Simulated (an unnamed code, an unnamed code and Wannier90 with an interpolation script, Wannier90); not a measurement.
# PtS2 (1T monolayer): quasiparticle bands by Wannier interpolation, part 2 of 3

G0W0 gives levels on a mesh alone; what do the bands of PtS2 (1T monolayer) look like between the points?

unnamed code; PBEsol, Wannier functions and G0W0, plane waves, PAW. Known limits of the many-body steps: not at the basis limit; no spin polarisation; d states lean on the start; no spin-orbit coupling.

So far. Step 2 (PBEsol bands): The gap is indirect, with the least direct gap 0.15 eV higher.

## 4. Wannier functions by Wannier90 (Pt:5d S:3p) on 24×24×1

Localised functions give a small Hamiltonian that interpolates between mesh points at no cost.

This step: maximally localised Wannier functions from the overlaps of PBEsol states (plane waves, PAW).

Contents of w.win:

```
num_iter = 1200
conv_tol = 1.0e-8
conv_window = 5
dis_num_iter = 4000
dis_conv_tol = 1.0e-8
dis_mix_ratio = 0.7
write_hr = true
use_ws_distance = false
num_print_cycles = 50
! dft wannier90 interface
! projections by site (counted from 0) and shell: 0 5D, 1 3P, 2 3P
! states of the run's bands (counted from 1): 1-17
num_bands = 17
num_wann  = 11
dis_win_min = -13.1
dis_win_max = -1.07
dis_froz_min = -13.1
dis_froz_max = -4.07
guiding_centres = true
shell_list = 4 1

begin unit_cell_cart
Ang
        3.537675821996538                      0.0                      0.0
       -1.768837910998269        3.063717132202998                      0.0
                      0.0                      0.0                     28.1
end unit_cell_cart

begin atoms_frac
Pt                       0.0                      0.0                      0.5
S         0.3333333333333333       0.6666666666666666             0.5432417398
S         0.6666666666666666       0.3333333333333333             0.4567582602
end atoms_frac

mp_grid = 24 24 1

[... the mesh's points ...]
```

Command:

```console
> OMP_NUM_THREADS=1 mpirun -n 8 wannier90.x w > wannier90.x.log
```

Numbers of over 12 decimals in the logs are rounded to 6 here.

Log:

```text
TEM
                                    ------

                              Lattice Vectors (Ang)
                    a_1     3.537676   0.000000   0.000000
                    a_2    -1.768838   3.063717   0.000000
                    a_3     0.000000   0.000000  28.100000

                   Unit Cell Volume:     304.56011  (Ang^3)

                        Reciprocal-Space Vectors (Ang^-1)
                    b_1     1.776077   1.025419  -0.000000
                    b_2     0.000000   2.050837   0.000000
                    b_3     0.000000  -0.000000   0.223601

 *----------------------------------------------------------------------------*
 |   Site       Fractional Coordinate          Cartesian Coordinate (Ang)     |
 +----------------------------------------------------------------------------+
 | pt   1   0.00000   0.00000   0.50000   |    0.00000   0.00000  14.05000    |
 | s    1   0.33333   0.66667   0.54324   |   -0.00000   2.04248  15.26509    |
 | s    2   0.66667   0.33333   0.45676   |    1.76884   1.02124  12.83491    |
 *----------------------------------------------------------------------------*
                                ------------
                                K-POINT GRID
                                ------------

             Grid size = 24 x 24 x  1      Total points =  576

 *---------------------------------- MAIN ------------------------------------*
 |  Number of Wannier Functions               :                11             |
 |  Number of Objective Wannier Functions     :                11             |
 |  Number of input Bloch states              :                17             |
 |  Output verbosity (1=low, 5=high)          :                 1             |
 |  Timing Level (1=low, 5=high)              :                 1             |
 |  Optimisation (0=memory, 3=speed)          :                 3             |
 |  Length Unit                               :               Ang             |
 |  Post-processing setup (write *.nnkp)      :                 F             |
 |  Using Gamma-only branch of algorithms     :                 F             |
 *----------------------------------------------------------------------------*
 *------------------------------- WANNIERISE ---------------------------------*
 |  Total number of iterations                :              1200             |
 |  Number of CG steps before reset           :                 5             |
 |  Trial step length for line search         :             2.000             |
 |  Convergence tolerence                     :         0.100E-07             |
 |  Convergence window                        :                 5             |
 |  Iterations between writing output         :                50             |
 |  Iterations between backing up to disk     :               100             |
 |  Write r^2_nm to file                      :                 F             |
 |  Write xyz WF centres to file              :                 F             |
 |  Write on-site energies <0n|H|0n> to file  :                 F             |
 |  Use guiding centre to control phases      :                 T             |
 |  Use phases for initial projections        :                 F             |
 |  Iterations before starting guiding centres:                 0             |
 |  Iterations between using guiding centres  :                 1             |
 *----------------------------------------------------------------------------*
 *------------------------------- DISENTANGLE --------------------------------*
 |  Using band disentanglement                :                 T             |
 |  Total number of iterations                :              4000             |
 |  Mixing ratio                              :             0.700             |
 |  Convergence tolerence                     :         1.000E-08             |
 |  Convergence window                        :                 3             |
 *----------------------------------------------------------------------------*
 *-------------------------------- PLOTTING ----------------------------------*
 |  Plotting Hamiltonian in WF basis          :                 T             |
 *----------------------------------------------------------------------------*

 *---------------------------------- K-MESH ----------------------------------*
 +----------------------------------------------------------------------------+
 |                    Distance to Nearest-Neighbour Shells                    |
 |                    ------------------------------------                    |
 |          Shell             Distance (Ang^-1)          Multiplicity         |
 |          -----             -----------------          ------------         |
 |             1                   0.085452                      6            |
 |             2                   0.148006                      6            |
 |             3                   0.170903                      6            |
 |             4                   0.223601                      2            |
 |             5                   0.226084                     12            |
 |             6                   0.239373                     12            |
 |             7                   0.256355                      6            |
[...]
Sum of centres and spreads (  5.306514,  9.191151,-14.050000 )    17.59034390

    650    -0.148E-06     0.0007848078       17.5903438985       7.79  <-- CONV
        O_D=      0.0070004 O_OD=      0.8109844 O_TOT=     17.5903439 <-- SPRD
 Delta: O_D= -0.6045521E-08 O_OD= -0.1420231E-06 O_TOT= -0.1480686E-06 <-- DLTA
 ------------------------------------------------------------------------------
 Cycle:    700
[...]
Sum of centres and spreads (  5.306514,  9.191151,-42.150000 )    17.59033745

    700    -0.143E-06     0.0003852032       17.5903374508       8.39  <-- CONV
        O_D=      0.0069977 O_OD=      0.8109807 O_TOT=     17.5903375 <-- SPRD
 Delta: O_D=  0.2275036E-09 O_OD= -0.1434650E-06 O_TOT= -0.1432375E-06 <-- DLTA
 ------------------------------------------------------------------------------
 Cycle:    750
[...]
Sum of centres and spreads (  5.306514,  9.191151, 14.050000 )    17.59033117

    750    -0.494E-07     0.0002281231       17.5903311718       8.98  <-- CONV
        O_D=      0.0069948 O_OD=      0.8109774 O_TOT=     17.5903312 <-- SPRD
 Delta: O_D= -0.2946009E-07 O_OD= -0.1991801E-07 O_TOT= -0.4937810E-07 <-- DLTA
 ------------------------------------------------------------------------------
 Cycle:    800
[...]
Sum of centres and spreads (  5.306514,  9.191151, 42.150000 )    17.59032421

    800    -0.112E-05     0.0017797600       17.5903242147       9.57  <-- CONV
        O_D=      0.0069913 O_OD=      0.8109739 O_TOT=     17.5903242 <-- SPRD
 Delta: O_D= -0.4449783E-07 O_OD= -0.1077292E-05 O_TOT= -0.1121790E-05 <-- DLTA
 ------------------------------------------------------------------------------
 Cycle:    850
[...]
Sum of centres and spreads (  5.306514,  9.191151, 70.250000 )    17.59031002

    850    -0.289E-07     0.0001962201       17.5903100164      10.16  <-- CONV
        O_D=      0.0069834 O_OD=      0.8109675 O_TOT=     17.5903100 <-- SPRD
 Delta: O_D= -0.2061191E-07 O_OD= -0.8238978E-08 O_TOT= -0.2885089E-07 <-- DLTA
 ------------------------------------------------------------------------------
 Cycle:    900
[...]
Sum of centres and spreads (  5.306514,  9.191151, 70.250000 )    17.59030541

    900    -0.952E-07     0.0004520812       17.5903054064      10.76  <-- CONV
        O_D=      0.0069805 O_OD=      0.8109658 O_TOT=     17.5903054 <-- SPRD
 Delta: O_D= -0.2051140E-07 O_OD= -0.7469289E-07 O_TOT= -0.9520429E-07 <-- DLTA
 ------------------------------------------------------------------------------
 Cycle:    950
[...]
Sum of centres and spreads (  5.306514,  9.191151, 42.150000 )    17.59030140

    950    -0.182E-07     0.0002031155       17.5903014006      11.36  <-- CONV
        O_D=      0.0069778 O_OD=      0.8109645 O_TOT=     17.5903014 <-- SPRD
 Delta: O_D= -0.7817365E-08 O_OD= -0.1039068E-07 O_TOT= -0.1820805E-07 <-- DLTA
 ------------------------------------------------------------------------------
 Cycle:   1000
[...]
Sum of centres and spreads (  5.306514,  9.191151,-70.250000 )    17.59029973

   1000    -0.844E-07     0.0001724567       17.5902997286      11.95  <-- CONV
        O_D=      0.0069766 O_OD=      0.8109641 O_TOT=     17.5902997 <-- SPRD
 Delta: O_D= -0.8852693E-07 O_OD=  0.4129683E-08 O_TOT= -0.8439725E-07 <-- DLTA
 ------------------------------------------------------------------------------
 Cycle:   1050
[...]
Sum of centres and spreads (  5.306514,  9.191151, 14.050000 )    17.59029326

   1050    -0.176E-07     0.0002165617       17.5902932646      12.54  <-- CONV
        O_D=      0.0069716 O_OD=      0.8109626 O_TOT=     17.5902933 <-- SPRD
 Delta: O_D= -0.7311735E-08 O_OD= -0.1025603E-07 O_TOT= -0.1756776E-07 <-- DLTA
 ------------------------------------------------------------------------------

             <<<     Delta < 1.000E-08  over  5 iterations     >>>
             <<< Wannierisation convergence criteria satisfied >>>

 Final State
  WF centre and spread    1  ( -0.000000,  0.000000,-14.050000 )     1.04462381
  WF centre and spread    2  ( -0.000000, -0.000000,-14.050000 )     1.30448043
[...]
WF centre and spread    4  (  0.000000,  0.000000, 14.050000 )     1.36544499
  WF centre and spread    5  ( -0.000000,  0.000000, 14.050000 )     1.36559905
  WF centre and spread    6  (  0.000000,  2.043715,-12.735408 )     1.68357994
  WF centre and spread    7  ( -0.000000,  2.102110,-12.942992 )     1.96011128
  WF centre and spread    8  ( -0.000000,  1.981431,-12.942850 )     1.95976375
  WF centre and spread    9  (  1.768838,  1.020002, 12.735408 )     1.68357994
  WF centre and spread   10  (  1.768838,  0.961607, 12.942992 )     1.96011128
  WF centre and spread   11  (  1.768838,  1.082286, 12.942850 )     1.95976375
  Sum of centres and spreads (  5.306514,  9.191151, 14.050000 )    17.59029210

         Spreads (Ang^2)       Omega I      =    16.772359035
        ================       Omega D      =     0.006970606
                               Omega OD     =     0.810962463
    Final Spread (Ang^2)       Omega Total  =    17.590292104
 ------------------------------------------------------------------------------

 Writing checkpoint file w.chk... done

 *---------------------------------------------------------------------------*
 |                               PLOTTING                                    |
 *---------------------------------------------------------------------------*

 All done: wannier90 exiting
```

This step gave:

```yaml
gauge_invariant_spread: 16.77 Å²
diagonal_spread: 0.006971 Å²
off_diagonal_spread: 0.8110 Å²
total_spread: 17.59 Å²
disentanglement_steps: 3
r_m_s_interpolation_error: 1.17e-5 eV
r_m_s_error_near_the_gap: 1.29e-5 eV
```

Near the gap the model misses directly solved bands by 0.0 meV r.m.s. and by 0 meV at most in the window tested. This tests the starting bands, not the corrections carried with them.

Wannier functions, by row:

| function | x (Å) | y (Å) | z (Å) | spread (Å²) | nearest atom | distance (Å) |
| --- | --- | --- | --- | --- | --- | --- |
| 1 | 0 | 0 | -14.05 | 1.045 | Pt1 | 0 |
| 2 | 0 | 0 | -14.05 | 1.304 | Pt1 | 0 |
| 3 | 0 | 0 | 14.05 | 1.303 | Pt1 | 0 |
| 4 | 0 | 0 | 14.05 | 1.365 | Pt1 | 0 |
| 5 | 0 | 0 | 14.05 | 1.366 | Pt1 | 0 |
| 6 | 0 | 2.044 | -12.73 | 1.684 | S2 | 0.1 |
| 7 | 0 | 2.102 | -12.94 | 1.96 | S2 | 0.123 |
| 8 | 0 | 1.981 | -12.94 | 1.96 | S2 | 0.124 |
| 9 | 1.769 | 1.02 | 12.73 | 1.684 | S3 | 0.1 |
| 10 | 1.769 | 0.962 | 12.94 | 1.96 | S3 | 0.123 |
| 11 | 1.769 | 1.082 | 12.94 | 1.96 | S3 | 0.124 |

Frozen up to 2.28 eV; above it the model need not follow the bands. Electronic bands along the path, in eV, zero at the valence-band top:

| point | band 12 | band 13 | band 14 | band 15 | band 16 | band 17 |
| --- | --- | --- | --- | --- | --- | --- |
| Γ | -0.79 | -0.72 | -0.29 | -0.29 | 3.32 | 3.32 |
| halfway | -2.10 | -0.44 | -0.43 | -0.15 | 1.78 | 2.85 |
| M | -2.22 | -2.12 | -1.75 | -1.44 | 2.91 | 3.08 |
| halfway | -2.37 | -2.32 | -1.15 | -0.79 | 2.33 | 2.68 |
| K | -2.61 | -2.36 | -0.75 | -0.75 | 2.18 | 2.18 |
| halfway | -2.16 | -0.84 | -0.51 | 0.00 | 2.10 | 2.20 |
| Γ | -0.79 | -0.72 | -0.29 | -0.29 | 3.32 | 3.32 |

The same for Kohn-Sham, solved directly:

| point | band 12 | band 13 | band 14 | band 15 | band 16 | band 17 |
| --- | --- | --- | --- | --- | --- | --- |
| Γ | -0.79 | -0.72 | -0.29 | -0.29 | 3.32 | 3.32 |
| M | -2.22 | -2.12 | -1.75 | -1.44 | 2.91 | 3.08 |
| K | -2.61 | -2.36 | -0.75 | -0.75 | 2.18 | 2.18 |
| Γ | -0.79 | -0.72 | -0.29 | -0.29 | 3.32 | 3.32 |

## 5. G0W0 at every point of the mesh: 12×12×1 mesh, 494 empty bands, screening to 80 eV

G0W0 replaces the xc potential by the self-energy, built once from these orbitals. Only a window of levels is corrected, while the sums run over the empty bands that the input names.

This step: G0W0 on PBEsol, plane waves, PAW.

Contents of input.yaml:

```yaml
crystal:
  lattice:
    - [3.537675822, 0.0, 0.0]
    - [-1.768837911, 3.0637171322, 0.0]
    - [0.0, 0.0, 28.1]
  atoms:
    - { symbol: Pt, position: [0.0, 0.0, 0.5] }
    - { symbol: S, position: [0.3333333333, 0.6666666667, 0.5432417398] }
    - { symbol: S, position: [0.6666666667, 0.3333333333, 0.4567582602] }
  periodic: [true, true, false]
kpoints:
  mp_grid: { grid: [12, 12, 1] }
hamiltonian:
  xc: pbesol
scf:
  occupations: { method: fixed }
gw:
  n_empty_bands: 494
  ecut_chi: 80.0
  qp_bands: [v9, c2]
  screening: { model: contour_deformation }
```

Command:

```console
> dft run input.yaml --threads 12 --pin off --max-ram 22118MiB --backend cpu --events-out ev --progress --plain --runs-dir out
```

Log:

```text
[...]
Crystal: 3 atoms, lattice volume = 304.560 Å³
Basis set: ecut = 420 eV, 5919 PW (Γ)
Bands: 19, of which v1, the nominal top of the filled ones, is band 15 counted from 1 (14 counted from 0)
Symmetry: 12 space group operations
[...]
k-points: 19 of 144
[...]
SCF iter   1: F=—  HF=-14154.821333 eV  |F-HF|=—  |Δ(HF+E_count)|=         —  Δρ=2.03e-3  dr2=2.25e-2  ethr=1.77e-3  ⟨swp⟩=7.9  Hψ=2364  notcnv=0  defer=38
[...]
SCF iter   7: F=-14154.818583 eV  HF=-14154.818583 eV  |F-HF|=1.18e-8  |Δ(HF+E_count)|=   1.83e-8  Δρ=2.22e-6  dr2=2.04e-8  ethr=3.33e-10  ⟨swp⟩=15.9  Hψ=2474  notcnv=0
SCF 1 converged in 7 iterations: F = -14154.818583 eV  dr2 = 2.04e-8
[...]
G₀W₀ screening: q 1/19
[... further progress lines ...]
SCF converged after 7 iterations
Free energy (F): -14154.818583 eV
[...]
Internal energy: -14154.818583 eV  (E = F + TS)
E sigma→0 (E₀):  -14154.818583 eV
Fermi energy:    -6.348509 eV
[...]
--- Band table (eV; the first three rows and the last of 19) ---
  k-point 0: bands = [... 11 lower, -7.1430, -7.0706, -6.6420, -6.6420, -3.0320, -3.0320, -0.8466, -0.6584]
  k-point 1: bands = [... 11 lower, -7.5664, -6.9263, -6.5984, -6.4456, -3.4939, -3.1606, -0.6369, -0.4017]
  k-point 2: bands = [... 11 lower, -8.1256, -6.6294, -6.5790, -6.3799, -4.2856, -3.3977, -0.1515, 0.0075]
  k-point 18: bands = [... 11 lower, -8.9536, -8.7037, -7.0953, -7.0953, -4.1725, -4.1725, 0.6113, 2.6438]
--- G₀W₀: contour deformation, 7 samples at zero and on the imaginary axis and 5 off it, 144 q-points, 494 empty bands' worth ---
  eigenvalues of the whole cell's RPA ε∞ on this k-mesh (on a slab, of 1 + 4πα/V) = 1.1499, 3.5284, 3.5284; static W/v taken at q = 0 is 0.526525
    ik  band        ε_KS         Σx   Σc(E_QP)       V_xc       Z   E_QP_lin       E_QP  E_QP is
     0     7    -12.1510   -25.3288     4.3554   -20.7071  0.6544   -12.4195   -12.4172  root
     0     8    -12.1510   -25.3288     4.3554   -20.7071  0.6544   -12.4195   -12.4172  root
     0     9    -11.7255   -22.9937     5.0597   -17.5203  0.6496   -12.1573   -12.1392  root
     0    10     -9.3695   -29.2480     4.6827   -24.2843  0.6631    -9.6539    -9.6505  root
     0    11     -9.3695   -29.2480     4.6827   -24.2843  0.6631    -9.6539    -9.6505  root
     0    12     -7.1430   -25.1221     3.5001   -21.2590  0.6901    -7.5123    -7.5059  root
     0    13     -7.0706   -16.6160     1.9054   -14.2609  0.6922    -7.5301    -7.5203  root
     0    14     -6.6420   -18.3294     1.5548   -16.4249  0.7161    -6.9956    -6.9917  root
     0    15     -6.6420   -18.3294     1.5548   -16.4249  0.7161    -6.9956    -6.9917  root
     0    16     -3.0320   -16.9099    -3.3085   -20.9387  0.6925    -2.2799    -2.3118  root
     0    17     -3.0320   -16.9099    -3.3085   -20.9387  0.6925    -2.2799    -2.3118  root
     1     7    -12.1382   -24.9915     4.3745   -20.3310  0.6657   -12.4296   -12.4242  root
     1     8    -12.0937   -25.3289     4.3172   -20.7438  0.6596   -12.3645   -12.3617  root
     1     9    -11.6448   -23.0229     5.0209   -17.5836  0.6457   -12.0725   -12.0631  root
[...]
18    13     -8.7037   -17.7285     2.4103   -14.8675  0.6789    -9.1431    -9.1544  root
    18    14     -7.0953   -25.5666     3.4054   -21.7811  0.7030    -7.4811    -7.4753  root
    18    15     -7.0953   -25.5666     3.4054   -21.7811  0.7030    -7.4811    -7.4753  root
    18    16     -4.1725   -16.0910    -3.1858   -19.9966  0.7203    -3.4336    -3.4526  root
    18    17     -4.1725   -16.0910    -3.1858   -19.9966  0.7203    -3.4336    -3.4526  root
```

Run time: 25 min. Hardware: 12 threads; peak memory 6.9 GiB.

This step gave:

| Item | Value |
| --- | --- |
| bands summed | 509 |
| plane waves in the screening matrix | 527 |
| q-points in the mesh | 144 |
| G0W0 gap on the mesh | 2.848 eV |
| k of the valence top | 0.1667, 0.1667, 0 |
| k of the conduction bottom | 0, 0.25, 0 |
| starting gap on the mesh | 1.782 eV |
| Z at the valence top | 0.7146 |
| Z at the conduction bottom | 0.7338 |
| least direct G0W0 gap on the computed points | 3.019 eV |

The gap on the mesh goes from 1.78 eV to 2.85 eV, a correction of +1.07 eV. Between the two edge states, bare exchange in place of the xc potential would open the gap by 5.93 eV, and correlation takes back 4.86 eV.

[end of part 2 of 3]

[Paths, hosts, dates, memory and timing lines, banners, echoed tables and standing remarks are left out of the program output.]

[Logs are printed without paths, hosts, clocks, repeated set-up lines and the standing remarks that a program may print on its own settings, such as how far it seeks lower states.]

[Runs of the session that timed out or met a known fault of the program may be left out.]

[Hosts, paths, dates, database ids (printed as entryN), source tags and the programs' standing remarks are cut or masked in the printed files.]
